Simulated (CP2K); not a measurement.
Consider hexafluorobenzene at its PBE geometry (Å).

```xyz
12

F     2.6735    0.5715    0.1313
C     1.3623    0.2856    0.0664
C     0.9388   -1.0402   -0.0157
F     1.8433   -2.0367   -0.0409
C    -0.4268   -1.3210   -0.0772
F    -0.8502   -2.5922   -0.1399
C    -1.3622   -0.2855   -0.0664
F    -2.6733   -0.5716   -0.1314
C    -0.9388    1.0402    0.0156
F    -1.8435    2.0366    0.0413
C     0.4268    1.3211    0.0770
F     0.8502    2.5923    0.1399
```

Method: CP2K XAS_TDP, all-electron GAPW, PBEh(45%), aug-cc-pVDZ, TDA, GW2X-corrected core level, no relativity.

**Question.** Where do the C K-edge lines lie, and how strong are they?

Leading lines: C2 289.92 eV. The leading line of an atom is its first one with 35 % of the strongest within 2.5 eV of its lowest line over the strength cut. Core ionisation energies at this level: C2 295.84 eV.

The first six lines of each atom with a strength over 0.0015:

```tsv
atom	energy (eV)	states	strength, one atom	above the computed threshold
C2 (bonded to 2 C and F), 6 alike	289.92	1	0.0571	
	291.04	1	0.0259	
	294.32	1	0.0145	
	295.29	1	0.0020	
	295.98	1	0.0084	yes
	296.13	1	0.0045	yes
```

Lines are vertical, at one geometry, with no vibrational structure. GW2X ionisation energies and lines can be off by 1 to 2 eV either way, and a good line position may hide errors that cancel. These values hold no scalar relativity, about 0.1 eV for C 1s. Rydberg lines, and the discretised continuum above threshold, depend on the basis and the box.

Measured cost: 35 s on 4 threads of Arm Neoverse V1, shared host (CP2K, core-level spectrum, PBEh(45%), all-electron, C6F6, 12 atoms, basis aug-cc-pVDZ).

[Banner, clock and machine lines of the logs are left out without a mark of their own.]

[Logs are printed without paths, hosts, clocks, repeated set-up lines and the standing remarks that a program may print on its own settings, such as how far it seeks lower states.]

[Hosts, paths, dates, database ids (printed as entryN), source tags and the programs' standing remarks are cut or masked in the printed files.]
